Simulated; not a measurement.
# Band gap of GeSO (1T monolayer (Janus)) from density functionals to GW, part 2 of 2

Aim: the gap of GeSO (1T monolayer (Janus)) at several levels of theory on one structure, with the time that each takes.

Density functionals, hybrids and G0W0, plane waves, PAW. Known limits of the many-body steps: finite bands, screening cutoff and k mesh; no spin-orbit coupling in G0W0; screening cutoff under 40 eV in some runs; crude mesh.

So far. Step 5 (HSE06 on the 6×6×1 mesh): Over mesh and listed points the gap is 1.553 eV, direct, at k = Γ. HSE06 against LDA: 1.553 − 0.464 = +1.089 eV. The runs also differ in mesh (9×9×1 and 6×6×1), so how much of this comes from the functional alone is not known. The program's warnings for this run: xc potential rough in thin density. Step 6 (PBE0 on the 6×6×1 mesh): Over mesh and listed points the gap is 2.262 eV, direct, at k = Γ.

In doubt: masses and optical values from hybrid runs of this build are listed as unsure, which bears on the screening that GW takes from such a start.

### 7. G0W0@LDA, 6×6×1 mesh, 457 empty bands, screening to 90 eV, PAW set soft_1 files

G0W0 replaces the xc potential by a self-energy built once from the orbitals of the start. Levels are corrected in the window of bands that the input names, at points of the mesh.

This step: G0W0 on LDA, plane waves, PAW; PAW set soft_1.

The input, input.yaml:

```yaml
crystal:
  lattice:
    - [3.1242280959, 0.0, 0.0]
    - [-1.5621140479, 2.7056608982, 0.0]
    - [0.0, 0.0, 27.9]
  atoms:
    - { symbol: Ge, position: [0.0, 0.0, 0.5092491062] }
    - { symbol: O, position: [0.3333333333, 0.6666666667, 0.5417298871] }
    - { symbol: S, position: [0.6666666667, 0.3333333333, 0.4582701129] }
  periodic: [true, true, false]
kpoints:
  mp_grid: { grid: [6, 6, 1] }
hamiltonian:
  xc: lda
  pseudopotentials: { kind: paw, paw: { folder: soft_1 }, xc_functional: pbe }
scf:
  occupations: { method: fixed }
  convergence: { dr2_threshold: 1.0e-10 }
gw:
  n_empty_bands: 457
  ecut_chi: 90.0
  qp_bands: [v2, c2]
  qp_kpoints: band_edges
  screening: { model: contour_deformation }
```

Started as:

```bash
$ dft run input.yaml --threads 4 --pin off --max-ram 17510MiB --backend cpu --events-out ev --progress --plain --runs-dir out
```

Numbers of over 12 decimals in the logs are rounded to 6 here.

Log:

```text
[...]
Crystal: 3 atoms, lattice volume = 235.842 Å³
Basis set: ecut = 420 eV, 4569 PW (Γ)
Bands: 17, of which v1, the nominal top of the filled ones, is band 13 counted from 1 (12 counted from 0)
Symmetry: 6 space group operations
[...]
k-points: 7 of 36 (time reversal used)
[...]
2    12     -8.1123   -22.3997     3.9683   -18.1115  0.5803    -8.5034    -8.4322  root ?
[...]
6    12     -8.4780   -23.2534     4.5229   -18.4228  0.5735    -8.8486    -8.7857  root ?
     6    13     -7.8250   -20.2471     2.7888   -17.1305  0.5904    -8.2331    -8.1529  root ?
     6    14     -3.7688   -12.9227    -3.7629   -18.0696  0.5991    -2.7301    -2.3849  root ?
     6    15     -0.6089    -9.0081    -4.1828   -14.4090  0.6384     0.2575     0.6093  root ?
[key lines of the parts left out:]
SCF converged after 12 iterations
Free energy (F): -5639.820503 eV
Fermi energy:    -6.071239 eV
```

Elapsed: 3.6 min, on 4 threads of Arm Neoverse V1, shared host; peak memory 3.7 GiB.

Numbers from this step:

```yaml
bands_summed: 470
plane_waves_in_the_screening_matrix: 493
g0w0_gap_over_the_corrected_points: 1.917 eV
k_of_the_valence_top: 0, 0, 0
k_of_the_conduction_bottom: 0, 0, 0
starting_gap_on_the_mesh: 0.4532 eV
z_at_the_valence_top: 0.6028
z_at_the_conduction_bottom: 0.6255
least_direct_g0w0_gap_over_the_corrected_points: 1.917 eV
```

Over 5 of 7 irreducible mesh points the G0W0 gap is 1.917 eV, direct, at k = Γ. The LDA gap of this run on the mesh is 0.453 eV. The two states that bound the G0W0 gap lie that far apart at the start, so the correction of the gap is 1.917 − 0.453 = +1.464 eV. The program marks 19 of the 20 corrected levels as in doubt (Σc rises, energies apart, Z under floor), among them the valence top and conduction bottom.

### 8. G0W0@HSE06, 6×6×1 mesh, 212 empty bands, screening to 54 eV, PAW set soft_1 files

This step: G0W0 on HSE06, plane waves, PAW; PAW set soft_1.

input.yaml, the sections that differ from step 7:

```yaml
hamiltonian:
  xc: hse06
  pseudopotentials: { kind: paw, paw: { folder: soft_1 } }
scf:
  occupations: { method: fixed }
gw:
  n_empty_bands: 212
  ecut_chi: 54.0
  qp_bands: [v2, c2]
  qp_kpoints: band_edges
  screening: { model: contour_deformation }
# crystal, kpoints: as in step 7
```

Log:

```text
[...]
Crystal: 3 atoms, lattice volume = 235.842 Å³
Basis set: ecut = 420 eV, 4569 PW (Γ)
Bands: 17, of which v1, the nominal top of the filled ones, is band 13 counted from 1 (12 counted from 0)
Symmetry: 6 space group operations
[...]
k-points: 7 of 36 (time reversal used)
[...]
1    15     -0.7462    -7.9574    -3.3638   -12.1786  0.8098     0.1292     0.1112  root
[...]
3    15     -0.3251    -8.3943    -3.7024   -12.9946  0.8078     0.5920     0.5728  root
     6    12     -9.3261   -22.9824     3.7920   -19.2050  0.7478    -9.3114    -9.3114  root
     6    13     -8.3697   -20.2464     2.4382   -17.6418  0.7775    -8.5366    -8.5361  root
     6    14     -2.8299   -12.2472    -3.1892   -16.6768  0.7908    -1.5349    -1.5896  root ?
     6    15      0.3156    -8.4404    -3.6276   -12.9775  0.7974     1.2337     1.2251  root
[key lines of the parts left out:]
Free energy (F): -5764.784700 eV
Fermi energy:    -6.432090 eV
```

Run time: 2.6 min. Hardware: 4 threads; peak memory 2.7 GiB.

This step gave:

```
bands summed                                    : 225
plane waves in the screening matrix             : 195
G0W0 gap over the corrected points              : 2.599 eV
k of the valence top                            : 0, 0, 0
k of the conduction bottom                      : 0, 0, 0
starting gap on the mesh                        : 1.553 eV
Z at the valence top                            : 0.7933
Z at the conduction bottom                      : 0.8212
least direct G0W0 gap over the corrected points : 2.599 eV
```

Over 5 of 7 irreducible mesh points the G0W0 gap is 2.599 eV, direct, at k = Γ. The HSE06 gap of this run on the mesh is 1.553 eV. The two states that bound the G0W0 gap lie that far apart at the start, so the correction of the gap is 2.599 − 1.553 = +1.046 eV. G0W0@HSE06 against G0W0@LDA with 225 bands (a further run, in the table below): 2.599 − 1.870 = +0.729 eV, with the same mesh, files and cutoffs, and both edges at the same k points. The program doubts an edge level of G0W0@LDA with 225 bands (6×6×1, soft_1 PAW). The program marks 1 of the 20 corrected levels as in doubt (Σc rises), neither edge state among them.

### 9. The ladder

Each gap is the least one over the points named; times are wall times on shared hosts, not benchmarks. A G0W0 time includes the run's own self-consistent start. Runs with listed points see these and the mesh alone, so an edge that moves elsewhere is missed. Rows marked * are further runs, not shown as steps, whose inputs differ from the G0W0 step on the same start in the columns given; solver thresholds can differ too. Rows marked ? have an edge level that the program doubts.

```csv
level,mesh,"files, cutoff","bands summed, screening",points,gap (eV),valence top,conduction bottom,least direct gap (eV),time
LDA,9×9×1,"soft_1 PAW, 420 eV",-,mesh and path,0.464,Γ,Γ,0.464,4 s
LDA+SOC,9×9×1,"soft_1 PAW, 420 eV",-,mesh and path,0.424,Γ,Γ,0.424,23 s
r2SCAN,9×9×1,"soft_1 PAW, 500 eV",-,mesh and listed points,0.975,Γ,Γ,0.975,6.5 s
HSE06,6×6×1,"soft_1 PAW, 420 eV",-,mesh and listed points,1.553,Γ,Γ,1.553,40 s
PBE0,6×6×1,"soft_1 PAW, 420 eV",-,mesh and listed points,2.262,Γ,Γ,2.262,38 s
G0W0@LDA*?,6×6×1,"soft_1 PAW, 420 eV","88, 27 eV",5 of 7 irreducible mesh points,1.809,Γ,Γ,1.809,12 s
G0W0@LDA*?,6×6×1,"soft_1 PAW, 420 eV","225, 54 eV",5 of 7 irreducible mesh points,1.870,Γ,Γ,1.870,43 s
G0W0@LDA?,6×6×1,"soft_1 PAW, 420 eV","470, 90 eV",5 of 7 irreducible mesh points,1.917,Γ,Γ,1.917,3.6 min
G0W0@LDA*?,6×6×1,"soft_1 PAW, 420 eV","853, 135 eV",5 of 7 irreducible mesh points,1.882,Γ,Γ,1.882,15 min
G0W0@LDA*?,9×9×1,"soft_1 PAW, 420 eV","225, 54 eV",8 of 12 irreducible mesh points,1.922,Γ,Γ,1.922,2.2 min
G0W0@LDA*?,3×3×1,"soft_1 PAW, 420 eV","225, 54 eV",2 of 3 irreducible mesh points,0.711,Γ,Γ,0.711,12 s
G0W0@HSE06,6×6×1,"soft_1 PAW, 420 eV","225, 54 eV",5 of 7 irreducible mesh points,2.599,Γ,Γ,2.599,2.6 min
```

### 10. Outcome

* LDA, over mesh and path: 0.464 eV
* LDA+SOC, over mesh and path: 0.424 eV
* r2SCAN, over mesh and listed points: 0.975 eV
* HSE06, over mesh and listed points: 1.553 eV
* PBE0, over mesh and listed points: 2.262 eV
* G0W0@LDA (470 bands, 6×6×1), over 5 of 7 irreducible mesh points: 1.917 eV
* G0W0@HSE06, over 5 of 7 irreducible mesh points: 2.599 eV
* known limits: finite bands, screening cutoff and k mesh; no spin-orbit coupling in G0W0; screening cutoff under 40 eV in some runs; crude mesh

**Reading.** The rows run from 0.424 eV (LDA+SOC) to 2.599 eV (G0W0@HSE06). They differ in mesh, plane-wave cutoff, bands and screening cutoff of G0W0 and the points over which the gap was sought as well as in level, so only pairs that share these are like for like. LDA+SOC against LDA: 0.424 − 0.464 = −0.040 eV, with the same mesh, set of files (read in its fully relativistic form for the spin-orbit run) and cutoff, and both edges at the same k points. PBE0 against HSE06: 2.262 − 1.553 = +0.709 eV, with the same mesh, files and cutoff, and both edges at the same k points. G0W0@HSE06 against G0W0@LDA with 225 bands: 2.599 − 1.870 = +0.729 eV, with the same mesh, files and cutoffs, and both edges at the same k points. The program doubts an edge level of G0W0@LDA with 225 bands (6×6×1, soft_1 PAW). G0W0@LDA (470 bands, 6×6×1) moves the gap of its own start on the mesh by 1.917 − 0.453 = +1.464 eV, between the same two levels. Both edges that LDA shows over mesh and path lie at k points where levels were corrected. Levels at other points were not corrected, so a lower G0W0 gap elsewhere in the zone is not ruled out. G0W0@HSE06 moves the gap of its own start on the mesh by 2.599 − 1.553 = +1.046 eV, between the same two levels. Both edges that HSE06 shows over mesh and listed points lie at k points where levels were corrected. Levels at other points were not corrected, so a lower G0W0 gap elsewhere in the zone is not ruled out. What spin-orbit coupling does to the G0W0 levels was not computed, so no sum with the G0W0 gap is formed. For G0W0@LDA: from 88 bands and 27 eV to 853 bands and 135 eV the gap moves by 1.882 − 1.809 = +0.073 eV (rung by rung 1.809, 1.870, 1.917, 1.882 eV); bands and screening cutoff rise together, so their parts are not told apart. An edge row is in doubt in the runs with 225, 470 and 853 bands, so no limit is drawn and it is not known. The other G0W0 rows are shown at one basis each (225 bands), so their distance from the limit is not known here. With the 9×9×1 mesh in place of the 6×6×1 mesh and all else as in the G0W0@LDA row with 225 bands, the gap differs by 1.922 − 1.870 = +0.052 eV, and that of the start by 0.464 − 0.453 = +0.011 eV. The program doubts an edge level of G0W0@LDA with 225 bands (9×9×1, soft_1 PAW). The program doubts an edge level of G0W0@LDA with 225 bands (6×6×1, soft_1 PAW). With the 3×3×1 mesh in place of the 6×6×1 mesh and all else as in the G0W0@LDA row with 225 bands, the gap differs by 0.711 − 1.870 = −1.159 eV, and that of the start by 0.417 − 0.453 = −0.036 eV. The program doubts an edge level of G0W0@LDA with 225 bands (3×3×1, soft_1 PAW). The program doubts an edge level of G0W0@LDA with 225 bands (6×6×1, soft_1 PAW). For G0W0@LDA (470 bands, 6×6×1): the program marks 19 of the 20 corrected levels as in doubt (Σc rises, energies apart, Z under floor), among them the valence top and conduction bottom. For G0W0@HSE06: the program marks 1 of the 20 corrected levels as in doubt (Σc rises), neither edge state among them. The G0W0 runs are scalar-relativistic. G0W0 is shown with one set of atomic data (soft_1 PAW), so the error from the files is not known here. A screening cutoff under 40 eV is crude: G0W0@LDA with 88 bands at 27 eV. The 3×3×1 mesh is crude for this cell: the images of its supercell lie only 9 Å apart.

[Paths, hosts, dates, memory and timing lines, banners, echoed tables and standing remarks are left out of the program output.]

[Logs are printed without paths, hosts, clocks, repeated set-up lines and the standing remarks that a program may print on its own settings, such as how far it seeks lower states.]

[Runs of the session that timed out or met a known fault of the program may be left out.]

[Cells called generated may have been cut or substituted from an entry of the Crystallography Open Database or the Materials Project.]

[Hosts, paths, dates, database ids (printed as entryN), source tags and the programs' standing remarks are cut or masked in the printed files.]
